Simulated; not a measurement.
**Local modes: H on the O site, positive in ZnO**

Aim: the local vibrational modes of H on the O site, positive in ZnO, and how they hang on mass.

Program: an electronic-structure code. Level of theory: DFT LDA, scalar-relativistic, plane waves, PAW; PAW set soft_1. Results are calculated unless marked as measured.

### 1. The host crystal

Symmetry: P6_3mc, No. 186, hexagonal system. Conventional cell: a = 3.250 Å, b = 3.250 Å, c = 5.210 Å, α = 90.00°, β = 90.00°, γ = 120.00°. Zn has 4 O at 1.97 to 1.98 Å nearest. Nearest to O lie 4 Zn at 1.97 to 1.98 Å. Farther neighbours and most contacts between anions are not listed.

### 2. Relaxation of the host

The host crystal is relaxed at the same level, and its lengths set those of the cells that follow.

input.yaml

```yaml
crystal:
  lattice:
    - [3.25, 0.0, 0.0]
    - [-1.625, 2.8145825623, 0.0]
    - [0.0, 0.0, 5.21]
  atoms:
    - { symbol: Zn, position: [0.3333333333, 0.6666666667, 0.0] }
    - { symbol: Zn, position: [0.6666666667, 0.3333333333, 0.5] }
    - { symbol: O, position: [0.3333333333, 0.6666666667, 0.378] }
    - { symbol: O, position: [0.6666666667, 0.3333333333, 0.878] }
kpoints:
  mp_grid: { grid: [12, 12, 6] }
hamiltonian:
  xc: lda
  pseudopotentials: { kind: paw, paw: { folder: soft_1 }, xc_functional: pbe }
scf:
  occupations: { method: gaussian, width: 0.02 }
output:
  forces: true
  stress: true
  eigenvalues: true
relax:
  adjacent_minimum: "off"
  f_tol: 0.002
  max_steps: 60
  cell: { stress_tol: 0.02 }
```

On the command line:

```console
> dft run input.yaml --threads 16 --pin off --max-ram 40960MiB --backend cpu --events-out ev --progress --plain --runs-dir out
```

Numbers of over 12 decimals in the logs are rounded to 6 here.

Log:

```text
The last accepted step is kept in <dir> (removed where the run ends without a failure and the disk answers)
Engine: dft, aarch64-unknown-linux-gnu
Pseudopotentials: kind: paw
Pseudopotential: Zn, paw, valence charge 12, recommended cutoff 420 eV (normal), soft_1/Zn.paw
Pseudopotential: O, paw, valence charge 6, recommended cutoff 420 eV (normal), soft_1/O.paw
Functional definition: SPW92
[...]
cell:  # Å, volume = 45.3346 Å³
    - [3.187225, 0.0, -1.4457890772078625e-17]
    - [-1.593612, 2.760217, 7.228945386039317e-18]
    - [-2.317711105308368e-17, 0, 5.153160]
  atoms:
    - { symbol: Zn, position: [0.333333, 0.666667, -0.000204346] }
    - { symbol: Zn, position: [0.666667, 0.333333, 0.499796] }
    - { symbol: O, position: [0.333333, 0.666667, 0.378204] }
    - { symbol: O, position: [0.666667, 0.333333, 0.878204] }
[key lines of the parts left out:]
SCF converged after 8 iterations
Free energy (F): -7603.955547 eV
Fermi energy:    7.883893 eV
P = ⅓ Tr σ = -0.0052 GPa (-0.052 kbar)
```

Run time: 7.7 s. Hardware: 16 threads of Arm Neoverse V2, shared host; peak memory 0.65 GiB; 88 s of CPU time.

Step by step:

```
step  energy less that of the first step (eV)  largest force component (eV/Å)  pressure (GPa)  volume (Å³)
   1                                   0.0000                          0.0793           -7.19        47.66
   2                                  -0.0467                          0.0620           -3.55        46.44
   3                                  -0.0634                          0.0112            0.34        45.30
   4                                  -0.0631                          0.0099            0.00        45.40
   5                                  -0.0631                          0.0049            0.00        45.39
   6                                  -0.0631                          0.0001            0.00        45.39
  7*                                  -0.0566                          0.0003           -0.21        45.39
   8                                  -0.0569                          0.0004            0.00        45.33
  9*                                  -0.0567                          0.0003           -0.01        45.33
```

Relaxation steps marked * repeat the geometry before them on a plane-wave basis chosen anew for their cell, so energy and pressure can jump there.

Forces are held to the 12 operations that the run works with; a distortion that breaks them can't arise in this run.

```
conventional cell, symmetrised  before  after  change
                         a (Å)   3.250  3.187  -1.9 %
                         b (Å)   3.250  3.187  -1.9 %
                         c (Å)   5.210  5.153  -1.1 %
              volume (Å³/atom)   11.91  11.33  -4.9 %
```

Numbers from this step:

```
pressure          : -0.005208 GPa
gap on the k-mesh : 0.7938 eV
volume per atom   : 11.33 Å³
```

The largest force component left is 0.35 meV/Å.

(Part 1 of 3 ends here.)

[Logs are printed without paths, hosts, clocks, repeated set-up lines and the standing remarks that a program may print on its own settings, such as how far it seeks lower states.]

[Hosts, paths, dates, database ids (printed as entryN), source tags and the programs' standing remarks are cut or masked in the printed files.]
